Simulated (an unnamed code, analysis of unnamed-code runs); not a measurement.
# Te_O in monolayer CdH2O2: energy, spin and levels

We look for the structure, spin, formation energy and gap states of neutral Te_O in monolayer CdH2O2. Model: a cell of 80 host atoms with 1 O taken out and 1 Te put in.

Calculated with the unnamed code; plane-wave PAW DFT, PBEsol; supercells relaxed in a periodic cell with vacuum, the primitive cell and the final single points with the Coulomb interaction cut along the normal.

**1. The starting structure**

The cell holds 80 atoms: 16 Cd, 32 H, 31 O and 1 Te. Its edges and angles: a = 14.053 Å, b = 14.053 Å, c = 35.000 Å, α = 90.0°, β = 90.0°, γ = 120.0°. It derives from CdH2O2 (CdH2O2 monolayer (from P-3m1)), repeated 4×4×1. Vacuum lies along c. Nearest the centre at fractional (0.583, 0.417, 0.468): Te49 at 0.03 Å, H47 at 0.93 Å, Cd51 at 2.32 Å, Cd46 at 2.32 Å, Cd71 at 2.32 Å, O30 at 2.99 Å, O55 at 2.99 Å, O50 at 2.99 Å.

As a file:

```xyz
80
Lattice="14.0532 0.0000 0.0000 -7.0266 12.1704 0.0000 0.0000 0.0000 35.0000" Properties=species:S:1:pos:R:3
Cd    0.0000    0.0000   17.5000
H     0.0000    2.0284   15.4482
H     1.7566    1.0142   19.5518
O     0.0000    2.0284   16.4176
O     1.7566    1.0142   18.5824
Cd   -1.7566    3.0426   17.5000
H    -1.7566    5.0710   15.4482
H     0.0000    4.0568   19.5518
O    -1.7566    5.0710   16.4176
O     0.0000    4.0568   18.5824
Cd   -3.5133    6.0852   17.5000
H    -3.5133    8.1136   15.4482
H    -1.7566    7.0994   19.5518
O    -3.5133    8.1136   16.4176
O    -1.7566    7.0994   18.5824
Cd   -5.2699    9.1278   17.5000
H    -5.2699   11.1562   15.4482
H    -3.5133   10.1420   19.5518
O    -5.2699   11.1562   16.4176
O    -3.5133   10.1420   18.5824
Cd    3.5133    0.0000   17.5000
H     3.5133    2.0284   15.4482
H     5.2699    1.0142   19.5518
O     3.5133    2.0284   16.4176
O     5.2699    1.0142   18.5824
Cd    1.7566    3.0426   17.5000
H     1.7566    5.0710   15.4482
H     3.5133    4.0568   19.5518
O     1.7566    5.0710   16.4176
O     3.5133    4.0568   18.5824
Cd    0.0000    6.0852   17.5000
H     0.0000    8.1136   15.4482
H     1.7566    7.0994   19.5518
O     0.0000    8.1136   16.4176
O     1.7566    7.0994   18.5824
Cd   -1.7566    9.1278   17.5000
H    -1.7566   11.1562   15.4482
H     0.0000   10.1420   19.5518
O    -1.7566   11.1562   16.4176
O     0.0000   10.1420   18.5824
Cd    7.0266    0.0000   17.5000
H     7.0266    2.0284   15.4482
H     8.7832    1.0142   19.5518
O     7.0266    2.0284   16.4176
O     8.7832    1.0142   18.5824
Cd    5.2699    3.0426   17.5000
H     5.2699    5.0710   15.4482
H     7.0266    4.0568   19.5518
Te    5.2699    5.0710   16.4176
O     7.0266    4.0568   18.5824
Cd    3.5133    6.0852   17.5000
H     3.5133    8.1136   15.4482
H     5.2699    7.0994   19.5518
O     3.5133    8.1136   16.4176
O     5.2699    7.0994   18.5824
Cd    1.7566    9.1278   17.5000
H     1.7566   11.1562   15.4482
H     3.5133   10.1420   19.5518
O     1.7566   11.1562   16.4176
O     3.5133   10.1420   18.5824
Cd   10.5399    0.0000   17.5000
H    10.5399    2.0284   15.4482
H    12.2965    1.0142   19.5518
O    10.5399    2.0284   16.4176
O    12.2965    1.0142   18.5824
Cd    8.7832    3.0426   17.5000
H     8.7832    5.0710   15.4482
H    10.5399    4.0568   19.5518
O     8.7832    5.0710   16.4176
O    10.5399    4.0568   18.5824
Cd    7.0266    6.0852   17.5000
H     7.0266    8.1136   15.4482
H     8.7832    7.0994   19.5518
O     7.0266    8.1136   16.4176
O     8.7832    7.0994   18.5824
Cd    5.2699    9.1278   17.5000
H     5.2699   11.1562   15.4482
H     7.0266   10.1420   19.5518
O     5.2699   11.1562   16.4176
O     7.0266   10.1420   18.5824
```

The cell's shortest repeat is 14.1 Å.

**2. The perfect sheet**

One layer is cut from the bulk crystal and relaxed, atoms and in-plane cell, with the Coulomb interaction cut along the normal so that the layer doesn't feel its images.

The input, cell/input.yaml:

```yaml
crystal:
  lattice:
    - [3.515526, 0.0, 0.0]
    - [-1.757763, 3.044535, 0.0]
    - [0.0, 0.0, 28.16976]
  atoms:
    - { symbol: Cd, position: [0.0, 0.0, 0.5] }
    - { symbol: H, position: [0.3333333, 0.6666667, 0.4259887] }
    - { symbol: H, position: [0.6666667, 0.3333333, 0.5740113] }
    - { symbol: O, position: [0.3333333, 0.6666667, 0.4603394] }
    - { symbol: O, position: [0.6666667, 0.3333333, 0.5396606] }
  periodic: [true, true, false]
basis:
  ecutwfc: 420
  xc_grid: 2
hamiltonian:
  xc: pbesol
kpoints:
  mp_grid: { grid: [11, 11, 1] }
scf:
  occupations: { method: fermi_dirac, width: 0.02 }
  max_iter: 60
relax:
  f_tol: 0.005
  max_steps: 60
  cell: {}
output:
  forces: true
checkpoint:
  write: "../cell.run"
  compress: false
  write_wavefunctions: false
  write_every: 100000
```

The run is started by

```
> dft run input.yaml --threads 8 --pin off --max-ram 13189MiB --backend cpu --events-out ev --progress --plain --runs-dir out
```

Numbers of over 12 decimals in the logs are rounded to 6 here.

Output:

```text
[... repeated set-up lines and file paths are left out, and long positions are rounded to six places ...]
Warning: crystal.periodic: the lattice vector that does not repeat stood 0.000° off the slab's normal, 28.170 Å along it as the deck builds it. [...]
crystal.periodic: the lattice vector that does not repeat stood 0.000° off the slab's normal, 28.170 Å along it as the deck builds it. [...]
Engine: dft, aarch64-unknown-linux-gnu
Pseudopotentials: kind: paw
Pseudopotential: Cd, paw, valence charge 20, recommended cutoff 420 eV (normal), Cd.paw
Pseudopotential: H, paw, valence charge 1, recommended cutoff 420 eV (normal), H.paw
Pseudopotential: O, paw, valence charge 6, recommended cutoff 420 eV (normal), O.paw
Functional definition: PBEsol
  exchange = pbesol_x
  correlation = pbesol_c
Crystal: 5 atoms, lattice volume = 343.994 Å³
Basis set: ecut = 420 eV, 6665 PW (Γ), exchange–correlation on 48×48×432 points (8 copies of the dense FFT grid, shifted against one another)
Bands: 22, of which v1, the nominal top of the filled ones, is band 17 counted from 1 (16 counted from 0)
Symmetry: 12 space group operations
Space group: P-3m1 (ITA 164), of the structure as read, at distance tolerance 7.0e-5 Å
k-points: 16 of 121
Non-local potential: Cd, projectors of the file, l = 0: 3, l = 1: 2, l = 2: 2, l = 3: 1
Non-local potential: H, projectors of the file, l = 0: 2, l = 1: 1
Non-local potential: O, projectors of the file, l = 0: 2, l = 1: 2, l = 2: 1
PAW form: soft (Blöchl's): semilocal exchange-correlation on the pseudo side does not see the compensation charge
PAW frozen core: Cd, regenerated for the run's functional, and the local potential with it (the file was generated under x = pbe(κ = 0.804, μ = 0.219515), c = pbe(β = 0.066725))
PAW frozen core: O, regenerated for the run's functional, and the local potential with it (the file was generated under x = pbe(κ = 0.804, μ = 0.219515), c = pbe(β = 0.066725))
PAW one-centre angular grid: Cd, 590 points (default); XC on 64 Gauss nodes
PAW one-centre angular grid: H, 110 points (default); XC on 64 Gauss nodes
PAW one-centre angular grid: O, 110 points (default); XC on 64 Gauss nodes
Initial density: superposition of atomic densities (neutral atoms: chi_scale 0, normalization atom), corrected by the library's trained network
Initial wavefunctions: pseudopotential atomic-orbital guess
Functional: x = pbesol(κ = 0.804, μ = 0.123457), c = pbesol(β = 0.046)
SCF iter   1: F=—  HF=-9337.061174 eV  |F-HF|=—  |Δ(HF+E_count)|=         —  Δρ=3.91e-3  dr2=4.61e-2  ethr=1.77e-3  ⟨swp⟩=11.0  Hψ=2286  notcnv=0
[...]
relax step   2: F+E_penalty+E_count = -9337.05636522 eV  Δ(F+E_penalty+E_count) = -7.590e-3 eV  max|allowed force component| = 8.773e-2 eV/Å  Δτ_max = 0.0542 Å  P = +0.186 N/m  Ω = 344.728 Å³  energy of the carried Pulay correction = -4.792e-4 eV  fix = [c, alpha, beta]  reactions: c +0.000 N/m  (7 SCF iters, dr2 threshold 5.00e-7 eV, accepted)
[...]
relax step   5: F+E_penalty+E_count = -9337.05930157 eV  Δ(F+E_penalty+E_count) = +2.134e-4 eV  max|allowed force component| = 3.282e-3 eV/Å  Δτ_max = 0.0000 Å  P = -0.040 N/m  Ω = 343.558 Å³  fix = [c, alpha, beta]  reactions: c -0.000 N/m  stress off target by 4.00e-2 N/m on what of the cell is left free  SCF on the basis re-selected at this cell (its energy is not comparable with the rows above)  (5 SCF iters)
basis re-selected at this cell: Δ(F+E_penalty+E_count) = +2.134e-4 eV, ΔP = -0.006 N/m vs the last step (what re-selecting the basis moved, of the pressure what is left beyond the Pulay correction that the steps carried, after the strain that the cell walked [...]
SCF converged after 5 iterations
Free energy (F): -9337.059302 eV
Harris-Foulkes:  -9337.059302 eV  (|F-HF|=2.18e-11)
Internal energy: -9337.059302 eV  (E = F + TS)
E sigma→0 (E₀):  -9337.059302 eV
Fermi energy:    -3.172125 eV
--- Per-component energies (eV) ---
  E_band       = -868.757014
  E_kinetic    = 881.345253
  E_local      = -72519.870781  (includes V_loc(G=0)·N_el)
  E_nonlocal   = 139.904719
  E_hartree    = 35837.310842
  E_xc         = -336.463617
  E_vxc        = -427.776851  (∫ρ·V_xc dr)
  E_paw        = -4322.669481  (= ΣΔE_a)
  E_vpaw       = -616.983636  (= ΣTr[D̂ρ^β])
  E_aug_tail   = 0.002439  (compensation charges beyond the density's cutoff)
  E_ewald      = 30982.968788
  E_core_change = 0.412536  (= ΣΔE_core)
  E_smearing   = -0.000000  (= −TS)
  E_closure    = -0.000000  (closes the sum)
  Σ components = -9337.059302   (vs F -9337.059302, Δ=0.00e0)
--- Forces (eV/Å), atoms counted from 1 ---
  atom   1  Cd     0.00000000     0.00000000     0.00000000
  atom   2  H      0.00000000    -0.00000000    -0.00190196
  atom   3  H     -0.00000000     0.00000000     0.00190196
  atom   4  O      0.00000000     0.00000000     0.00328248
  atom   5  O     -0.00000000    -0.00000000    -0.00328248
  max |Σ_I F_I| component: 4.59e-18 eV/Å
--- 2D stress c σ (N/m, compression-positive) ---
       -0.039964       0.000000      -0.000000
        0.000000      -0.039964      -0.000000
       -0.000000      -0.000000      -0.000000
  P = ½ c Tr σ = -0.0400 N/m
--- Relaxed structure (4 steps of the walk, 4 accepted, 1 SCFs on fresh bases) ---
  F+E_penalty+E_count = -9337.05930157 eV   max|allowed force component| = 3.282e-3 eV/Å   (the final SCF, on the basis selected at the relaxed cell)
  cell:  # Å, volume = 343.5582 Å³
    - [3.513299, 0.0, 0]
    - [-1.756650, 3.042606, 0]
    - [0, 0, 32.139522233152]
  atoms:
    - { symbol: Cd, position: [0, 0, 0.438242] }
    - { symbol: H, position: [0.333333, 0.666667, 0.374401] }
    - { symbol: H, position: [0.666667, 0.333333, 0.502082] }
    - { symbol: O, position: [0.333333, 0.666667, 0.404564] }
    - { symbol: O, position: [0.666667, 0.333333, 0.471920] }
```

Elapsed: 11 s, on 8 threads of Arm Neoverse N1, shared host; peak memory 0.85 GiB.

The in-plane vectors went from 3.516 and 3.516 Å, as in the bulk, to 3.513 and 3.513 Å; the layer is 4.10 Å thick between its outer atoms.

**3. Does the sheet stay flat and symmetric?**

The defect-free supercell is relaxed from atoms displaced by 0.08 Å at random. A buckling or a charge-density wave of the sheet itself would otherwise be counted to the defect.

The input, pristine.relax/input.yaml:

```yaml
crystal:
  lattice:
    - [14.0531972509, 0.0, 0.0]
    - [-7.0265986254, 12.1704258236, 0.0]
    - [0.0, 0.0, 16.0]
  atoms:
    - { symbol: Cd, position: [0.0, 0.0, 0.5] }
    - { symbol: H, position: [0.0833333333, 0.1666666667, 0.3717622281] }
    - { symbol: H, position: [0.1666666667, 0.0833333333, 0.6282377719] }
    - { symbol: O, position: [0.0833333333, 0.1666666667, 0.4323500287] }
[... 70 atom lines left out ...]
    - { symbol: O, position: [0.9166666667, 0.5833333333, 0.5676499713] }
    - { symbol: Cd, position: [0.75, 0.75, 0.5] }
    - { symbol: H, position: [0.8333333333, 0.9166666667, 0.3717622281] }
    - { symbol: H, position: [0.9166666667, 0.8333333333, 0.6282377719] }
    - { symbol: O, position: [0.8333333333, 0.9166666667, 0.4323500287] }
    - { symbol: O, position: [0.9166666667, 0.8333333333, 0.5676499713] }
basis:
  ecutwfc: 420
  xc_grid: 2
hamiltonian:
  xc: pbesol
kpoints:
  mp_grid: { grid: [1, 1, 1] }
scf:
  occupations: { method: fermi_dirac, width: 0.01 }
  max_iter: 60
output:
  forces: true
relax:
  f_tol: 0.015
  max_steps: 100
  random_displacement: { amplitude: 0.08, seed: 1225 }
```

Output:

```text
[...]
Crystal: 80 atoms, lattice volume = 2736.534 Å³
Basis set: ecut = 420 eV, 53567 PW (Γ), exchange–correlation on 192×192×216 points (8 copies of the dense FFT grid, shifted against one another)
Bands: 352, of which v1, the nominal top of the filled ones, is band 272 counted from 1 (271 counted from 0)
Symmetry: 1 space group operations
k-points: 1
[...]
SCF iter   1: F=—  HF=-149387.732349 eV  |F-HF|=—  |Δ(HF+E_count)|=         —  Δρ=5.61e-3  dr2=7.50e-1  ethr=1.77e-3  ⟨swp⟩=6.0  Hψ=1408  notcnv=0  defer=33
[...]
SCF iter   8: F=-149387.523729 eV  HF=-149387.523727 eV  |F-HF|=1.43e-6  |Δ(HF+E_count)|=   1.26e-5  Δρ=8.70e-6  dr2=1.70e-6  ethr=1.03e-9  ⟨swp⟩=4.0  Hψ=1012  notcnv=0
SCF 1 converged in 8 iterations: F = -149387.523729 eV  dr2 = 1.70e-6
[...]
- { symbol: Cd, position: [0.249801, -0.000280, 0.500223] }
[...]
- { symbol: Cd, position: [0.249802, 0.249772, 0.500398] }
[...]
- { symbol: Cd, position: [0.249816, 0.499726, 0.500455] }
[...]
- { symbol: Cd, position: [0.249838, 0.749735, 0.500620] }
[...]
- { symbol: Cd, position: [0.749837, -0.000284, 0.499558] }
[...]
- { symbol: Cd, position: [0.749795, 0.249719, 0.500147] }
[...]
- { symbol: Cd, position: [0.749836, 0.499705, 0.500012] }
    - { symbol: H, position: [0.833800, 0.666543, 0.371911] }
    - { symbol: H, position: [0.916425, 0.582598, 0.628430] }
    - { symbol: O, position: [0.833413, 0.666441, 0.432492] }
    - { symbol: O, position: [0.916434, 0.582908, 0.567848] }
    - { symbol: Cd, position: [0.749880, 0.749744, 0.499867] }
    - { symbol: H, position: [0.833216, 0.916106, 0.371446] }
    - { symbol: H, position: [0.916255, 0.833359, 0.628273] }
    - { symbol: O, position: [0.833222, 0.916321, 0.432029] }
    - { symbol: O, position: [0.916425, 0.833182, 0.567691] }
[key lines of the parts left out:]
SCF converged after 7 iterations
Free energy (F): -149392.858569 eV
Fermi energy:    -0.255601 eV
```

The job ended after 76 s (8 threads; peak memory 3 GiB).

At the zone centre alone the symmetric supercell lies within 2 meV an atom of the primitive cell's dense mesh.

It returns to the energy of the symmetric cell, so the symmetric sheet is kept as the host.

**4. Band edges against the vacuum level**

With the interaction cut along the normal, the potential far from the sheet is the zero of energy, so band edges and defect states of different cells share one scale, as long as a cell has no dipole along the normal.

The input, host/input.yaml:

```yaml
crystal:
  lattice:
    - [3.5132993127, 0.0, 0.0]
    - [-1.7566496564, 3.0426064559, 0.0]
    - [0.0, 0.0, 35.0]
  atoms:
    - { symbol: Cd, position: [0.0, 0.0, 0.5] }
    - { symbol: H, position: [0.3333333333, 0.6666666667, 0.4413770186] }
    - { symbol: H, position: [0.6666666667, 0.3333333333, 0.5586229814] }
    - { symbol: O, position: [0.3333333333, 0.6666666667, 0.4690742988] }
    - { symbol: O, position: [0.6666666667, 0.3333333333, 0.5309257012] }
  periodic: [true, true, false]
basis:
  ecutwfc: 420
  xc_grid: 2
hamiltonian:
  xc: pbesol
kpoints:
  mp_grid: { grid: [4, 4, 1] }
  band_path: { path: [VBM, CBM], npoints: 1 }
scf:
  occupations: { method: fixed }
  max_iter: 60
output:
  forces: true
  eigenvalues: true
  write_potential: true
  volumetric_format: npy
```

Output:

```text
[...]
Crystal: 5 atoms, lattice volume = 374.136 Å³
Basis set: ecut = 420 eV, 7275 PW (Γ), exchange–correlation on 48×48×480 points (8 copies of the dense FFT grid, shifted against one another)
Bands: 22, of which v1, the nominal top of the filled ones, is band 17 counted from 1 (16 counted from 0)
Symmetry: 12 space group operations
[...]
k-points: 4 of 16
[...]
SCF iter   1: F=—  HF=-9337.063901 eV  |F-HF|=—  |Δ(HF+E_count)|=         —  Δρ=3.59e-3  dr2=4.29e-2  ethr=1.77e-3  ⟨swp⟩=6.0  Hψ=381  notcnv=0  defer=12
[...]
SCF iter   7: F=-9337.053406 eV  HF=-9337.053406 eV  |F-HF|=5.68e-9  |Δ(HF+E_count)|=   2.68e-7  Δρ=3.27e-6  dr2=3.09e-8  ethr=2.94e-10  ⟨swp⟩=22.8  Hψ=964  notcnv=0
SCF 1 converged in 7 iterations: F = -9337.053406 eV  dr2 = 3.09e-8
[...]
NSCF: frozen V_eff on 7 k-points
[...]
WARN: The output density's exchange-correlation potential varies sharply where the density is thin. Do not read a vacuum level from v_tot or v_xc, or from such a field of the output density. [...]
SCF converged after 7 iterations
Free energy (F): -9337.053406 eV
[...]
Internal energy: -9337.053406 eV  (E = F + TS)
E sigma→0 (E₀):  -9337.053406 eV
Fermi energy:    -4.298709 eV
[...]
--- Forces (eV/Å), atoms counted from 1 ---
  atom   1  Cd     0.00000000     0.00000000     0.00000000
  atom   2  H     -0.00000000     0.00000000     0.00382442
  atom   3  H      0.00000000     0.00000000    -0.00382442
  atom   4  O      0.00000000     0.00000000    -0.00298340
  atom   5  O     -0.00000000    -0.00000000     0.00298340
  max |Σ_I F_I| component: 2.28e-18 eV/Å
--- Band table (eV) ---
[...]
[... further k-points left out ...]
  ° read free of the cell's end (the report's vacuum.weakly_bound_levels)
  °? not known for the slab's own: over its row's bound_up_to_ev there, or no deeper under its free states than its continued_xc_part_ev in size
```

Run time: 2.5 s. Hardware: 8 threads; peak memory 0.63 GiB; 15 s of CPU time.

Reading the cycles: dr2 is the Hartree energy of the density residual (eV), the measure of convergence; HF is the Harris–Foulkes estimate of the energy, which meets the free energy F at convergence.

The band edges were searched for over the zone, on the density of this mesh. The valence top lies 4.30 eV and the conduction bottom 2.06 eV below the vacuum level: a gap of 2.24 eV.

(Part 1 of 3 ends here.)

[Logs are printed without paths, hosts, clocks, repeated set-up lines and the standing remarks that a program may print on its own settings, such as how far it seeks lower states.]

[Hosts, paths, dates, database ids (printed as entryN), source tags and the programs' standing remarks are cut or masked in the printed files.]

[Maps of the electrostatic potential energy from the unnamed code leave out the sawtooth potential of an applied field or a dipole correction, so their vacuum need not be flat.]
